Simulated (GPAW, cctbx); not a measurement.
## How far are the atoms of ScAg from free atoms?

Question: by how much does bonding change the X-ray structure factors of ScAg, how firmly does DFT give the change, and what does a routine refinement make of it?

The structure was built from the caesium chloride structure type, with a starting volume within about 10 % of a database entry's, and then relaxed; it need not be the stable form. All numbers below are calculated.

## 1. Relax the structure

The density hangs on the geometry, so cell and atoms are relaxed first, with the symmetry held. The cutoff is set higher than for the density because stress converges slowly with plane waves.

Settings: GPAW 26.7.0, PBE, 570 eV, 6×6×6 k-points, Fermi–Dirac width 0.1 eV, BFGS to 0.03 eV/Å.

```text
cell
1.0
     3.398690290    0.000000000    0.000000000
     0.000000000    3.398690290    0.000000000
     0.000000000    0.000000000    3.398690290
Sc Ag
1 1
Direct
0.000000000 0.000000000 0.000000000
0.500000000 0.500000000 0.500000000
```

```console
$ OMP_NUM_THREADS=1 gpaw python run.py > gpaw.log
```

```text
BFGS:    0       -8.125672        0.377533
BFGS:    1       -8.131097        0.288418
BFGS:    2       -8.139025        0.011810
cell  3.4377 3.4377 3.4377  90.00 90.00 90.00
volume 40.627 A^3, largest force 0.000 eV/A, largest stress 0.09 GPa
```

After 2 steps the volume has changed by +3.5 % and the energy by -0.013 eV; the largest stress left is 0.09 GPa. It took 48 s on 1 core of Intel(R) Xeon(R) Processor @ 2.80GHz (Skylake/Cascade Lake) (shared host), peak memory 0.18 GiB.

Relaxed structure: Pm-3m (no. 221), a = 3.4377 Å, b = 3.4377 Å, c = 3.4377 Å, α = 90.00°, β = 90.00°, γ = 90.00°.

| atom | mult. | x | y | z |
| --- | --- | --- | --- | --- |
| Ag1 | 1 | 1/2 | 1/2 | 1/2 |
| Sc1 | 1 | 0 | 0 | 0 |

## 2. The all-electron density

X-rays see the whole electron density, so the PAW density is rebuilt with its core regions. Subtracting spherical free atoms from the same code cancels the cores and leaves the deformation density Δρ, the part due to bonding.

Settings: PBE, 450 eV, 7×7×7 k-points, Fermi–Dirac width 0.1 eV; primitive cell of 2 atoms.

```console
$ OMP_NUM_THREADS=1 gpaw python run.py > gpaw.log
```

```text
|iter:   1|       0s |   -9.128061 | +0.19 |       |
|iter:   2|       2s |   -8.774945 | -1.20 | -1.16 |
|iter:   3|       4s |   -8.140003 | -1.40 | -1.23 |
...
|iter:   8|      11s |   -8.098061c| -5.97 | -3.76 |
|iter:   9|      13s |   -8.098062c| -7.12 | -4.60c|
|iter:  10|      15s |   -8.098062c| -8.05c| -5.02c|
```

```text
grid (36, 36, 36)  electrons 68.000  moved by bonding 0.495 e
deformation density beyond 0.5 A of the nuclei: max 0.054, min -0.169 e/A^3
atom        x       y       z   Voronoi charge  moment
Ag1    0.5000  0.5000  0.5000     -0.055       0.00
Sc2    0.0000  0.0000  0.0000      0.055       0.00
mean inner potential of superposed free atoms 20.457 V
total magnetic moment 0.000 muB
```

Deformation density in a plane through the shortest contact of the Ag atom at the origin, in 0.01 e/Å³ (clipped at ±99); x from -1.6 to 4.6 Å, y from 2.4 down to -2.4 Å:

```text
 -6  -5   3   2  -1   2   3 -11  -3   0   2   1  -9 -17  -1  -8
 -5   1   3   2   0  -1   0  -5  -4  -1   2   2  -1  -7  -7  -2
  2   3   3   3   2   2   0  -1  -2  -1   0   2   3   3   2   3
  3   3   3   2   2   3   2   1   0  -2  -2   0   1   2   2   3
  2   3   1  -5  -8  -4   2   2   0  -3  -6  -1   0  -1   1   3
  2   2  -6  -5   . -13  -3   3   1  -3  -5   .   3  -1   1   3
  2   2  -9   .   . -17  -6   3   1   0   4   .   .   2   1   3
  2   3  -6 -15   .  -7  -3   3   1  -2   2   .  -8  -3   0   3
  1   2   1  -6  -8  -4   2   3   2   0  -1   0  -5  -4   0   2
  0   1   3   3   2   2   3   3   3   2   1   0  -2  -2  -1   1
 -2  -1   1   2   2   3   3   3   2   2   3   2   1  -1  -2  -2
 -5  -4   0  -1   0   2   3   0  -6  -8  -3   2   2   0  -4  -6
 -3 -11   4   0  -1   2   2  -7  -1 -14 -11  -1   3   0  -3  -7
```

Atoms in or within 0.15 Å of the plane: Ag (0.0, 0.0), Sc (3.0, 0.0) Å. Dots mark points within about 0.45 Å of a nucleus; large values next to them are atomic features.

Ag gains most (-0.06 e) and Sc loses most (+0.06 e), as electronegativity suggests. Along the shortest contact from the Ag atom at the map's origin, Ag–Sc at 2.98 Å, Δρ is +0.03 e/Å³ at the midpoint; the highest value on the line, +0.06, lies at the edge of the range, 0.5 Å from Sc, and is an atomic rather than a bond feature: little piles up between the atoms, as is usual in a metallic crystal, which this run finds. Point values carry grid noise of about 0.01 e/Å³. The run needed 10 iterations, 25 s.

## 3. From the density to structure factors

The Fourier components of Δρ, added to those of the free atoms, give the static X-ray structure factors; the Mott–Bethe relation turns them into the Fourier components V of the potential that fast electrons feel.

```text
static structure factors of the conventional cell: F in electrons, V (Mott-Bethe) in volts
   h  k  l      d  |F| table  |F| free   |F| DFT   change   |V| free  |V| DFT  change %
   0  1  0  3.4377    24.635    24.596    24.536   -0.060     1.872    1.952      4.3
   0  1  1  2.4308    52.781    52.676    52.404   -0.272    10.216   10.397      1.8
   1  1  1  1.9848    21.400    21.358    21.162   -0.196     2.063    2.150      4.2
   0  2  0  1.7188    45.557    45.514    45.379   -0.135     7.495    7.540      0.6
   0  2  1  1.5374    19.305    19.281    19.247   -0.034     1.792    1.801      0.5
   1  2  1  1.4034    40.731    40.743    40.772    0.029     6.057    6.051     -0.1
   0  2  2  1.2154    37.266    37.315    37.357    0.042     5.114    5.107     -0.1
   1  2  2  1.1459    16.705    16.718    16.745    0.027     1.375    1.371     -0.3
   0  3  0  1.1459    16.705    16.718    16.801    0.083     1.375    1.363     -0.9
   0  3  1  1.0871    34.679    34.747    34.758    0.011     4.434    4.432     -0.0
   1  3  1  1.0365    15.806    15.831    15.888    0.057     1.233    1.226     -0.6
   2  2  2  0.9924    32.692    32.760    32.789    0.028     3.915    3.912     -0.1
   0  3  2  0.9534    15.067    15.098    15.141    0.042     1.118    1.114     -0.4
   1  3  2  0.9188    31.125    31.179    31.191    0.013     3.507    3.506     -0.0
```

The largest X-ray change is -0.27 e on 011, 0.5 % of |F|. For electrons V goes as (Z − F)/g², so a change of F counts against Z − F, which is small at low angle and wherever the atoms' terms cancel: |V| of 010 moves by +4.3 % (1.87 to 1.95 V) against -0.2 % in |F|. The last three rows change by 0.04 e or less, against 0.27 e at the top: the effect is concentrated at low angle. The tabulated Hartree–Fock atoms differ from the free DFT atoms by up to 0.10 e, so the choice of reference atom matters too.

## 4. How cheap can the run be?

Cutoff and k-mesh: one is changed at a time, to find what the result needs.

| run | ΔF 011 (e) | ΔF 111 (e) | ΔF 020 (e) | q(Ag) (e) | moved (e) | time |
| --- | --- | --- | --- | --- | --- | --- |
| 450 eV 7×7×7 | -0.272 | -0.196 | -0.135 | -0.055 | 0.495 | 25 s |
| 250 eV 7×7×7 | -0.282 | -0.197 | -0.139 | -0.055 | 0.521 | 13 s |
| 350 eV 7×7×7 | -0.275 | -0.198 | -0.137 | -0.055 | 0.499 | 16 s |
| 750 eV 7×7×7 | -0.272 | -0.196 | -0.135 | -0.055 | 0.496 | 39 s |
| 450 eV 2×2×2 | -0.253 | -0.177 | -0.141 | -0.063 | 0.475 | 15 s |
| 450 eV 4×4×4 | -0.271 | -0.191 | -0.116 | -0.046 | 0.473 | 17 s |

Within 0.01 e of the base on all three: 250 eV 7×7×7, 350 eV 7×7×7 and 750 eV 7×7×7. The largest error, 0.019 e, comes with 450 eV 2×2×2. Times are from shared hosts.

## 5. Refining ordinary atoms against data with bonding

Routine crystallography fits spherical atoms. To see the bias, intensities are simulated from tabulated atoms plus the DFT change ΔF, so that bonding alone can misfit (1356 reflections of the full sphere, merged to the counts below, to 0.5 Å, 1.5 % proportional noise plus counting noise, assumed isotropic U as listed, Δρ smeared by the mean U) and refined with cctbx over different ranges.

```csv
range,data,R1,GooF,U Ag1 (true 0.004),U Sc1 (true 0.0053),largest shift (Å),"Δρ max, min (e/Å³)"
all data,54,0.0029,1.39,0.0040,0.0053,0.0000,"0.13, -0.25"
"low resolution, d > 0.84",15,0.0037,1.78,0.0036,0.0052,0.0000,"0.06, -0.13"
"high order, d < 0.75",32,0.0016,0.96,0.0039,0.0053,0.0000,"0.06, -0.10"
"occupancies free, d > 0.7",24,0.0036,1.76,0.0040,0.0051,0.0000,"0.11, -0.23"
```

With all data GooF is 1.39, so the misfit of spherical atoms stands above the noise; the top residual peak lies 1.33 Å from Ag and 1.75 Å from Sc. No U is off by more than 3 s.u. at low resolution. Symmetry fixes every coordinate, so the shifts are zero by construction. With Ag1 held at 1 and the scale free, the other occupancies refine to Sc1 0.993(0.004), within three s.u. of full.

## 6. Answer

Bonding moves 0.49 e in the primitive cell of ScAg and changes the structure factors of the conventional cell in the table above by at most 0.27 e (011, 0.5 %), and among reflections above 2 % of the strongest by up to 0.9 % (111). The shortest bond, Ag–Sc, has Δρ = +0.03 e/Å³ at its midpoint, with no localised bond charge. Within 0.01 e of the base on all three: 250 eV 7×7×7, 350 eV 7×7×7 and 750 eV 7×7×7. The largest error, 0.019 e, comes with 450 eV 2×2×2. With all data GooF is 1.39, so the misfit of spherical atoms stands above the noise. Limits: static density, frozen cores, no spin–orbit coupling.

[Outputs are excerpts: Python notices, other lines and further rows are left out; steps that failed or that the build refused (PBEsol, TPSS) are not shown.]

[Logs are printed without paths, hosts, clocks, repeated set-up lines and the standing remarks that a program may print on its own settings, such as how far it seeks lower states.]
